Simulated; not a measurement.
The crystal is ZrSe2 (2H monolayer).

The cell holds 3 atoms: 1 Zr and 2 Se. Its edges and angles: a = 3.706 Å, b = 3.706 Å, c = 29.900 Å, α = 90.0°, β = 90.0°, γ = 120.0°. Vacuum lies along c.

```xyz
3
Lattice="3.7065 0.0000 0.0000 -1.8532 3.2099 0.0000 0.0000 0.0000 29.9000" Properties=species:S:1:pos:R:3
Zr    0.0000    2.1399   14.9500
Se    1.8532    1.0700   16.6375
Se    1.8532    1.0700   13.2625
```

The structure was relaxed with PBE. The runs that relaxed it are not among those shown.

Gaps computed with an electronic-structure code without a self-energy: PBE 0.80 eV and HSE06 1.53 eV.

Q: What gap should G0W0 on PBE give (6×6×1 mesh, 689 empty bands, screening to 90 eV, PAW set soft_1 files)?

About 1.82 eV: on its mesh the run moves the gap from 0.91 eV by +1.03 eV, and the mesh misses the edges by 0.11 eV. Among the scalar-relativistic levels given, HSE06 is nearest (−0.29 eV). Bands and cutoff are finite, so the gap is not at the basis limit. The miss can reach some tenths of an eV and take either sign; the mesh is an error of its own. The mesh in the plane is coarse for a sheet; gap and any exciton binding can still move on denser ones. The many-body steps are scalar-relativistic: spin-orbit coupling is not in them.

What the underlying runs cost (ZrSe2, 3 atoms, k-mesh 6×6×1, cutoff 420 eV), all on 4 threads of Arm Neoverse V2, shared host:

| run | level | empty bands | screening cutoff | frequencies | wall time |
| --- | --- | --- | --- | --- | --- |
| SCF and bands | PBE | – | – | – | 3.9 s |
| G0W0 | PBE | 689 | 90 eV | contour deformation | 11 min |
| SCF and bands | HSE06 | – | – | – | 84 s |

[Paths, hosts, dates, memory and timing lines, banners, echoed tables and standing remarks are left out of the program output.]

[Logs are printed without paths, hosts, clocks, repeated set-up lines and the standing remarks that a program may print on its own settings, such as how far it seeks lower states.]

[Runs of the session that timed out or met a known fault of the program may be left out.]

[Cells called generated may have been cut or substituted from an entry of the Crystallography Open Database or the Materials Project.]

[Hosts, paths, dates, database ids (printed as entryN), source tags and the programs' standing remarks are cut or masked in the printed files.]
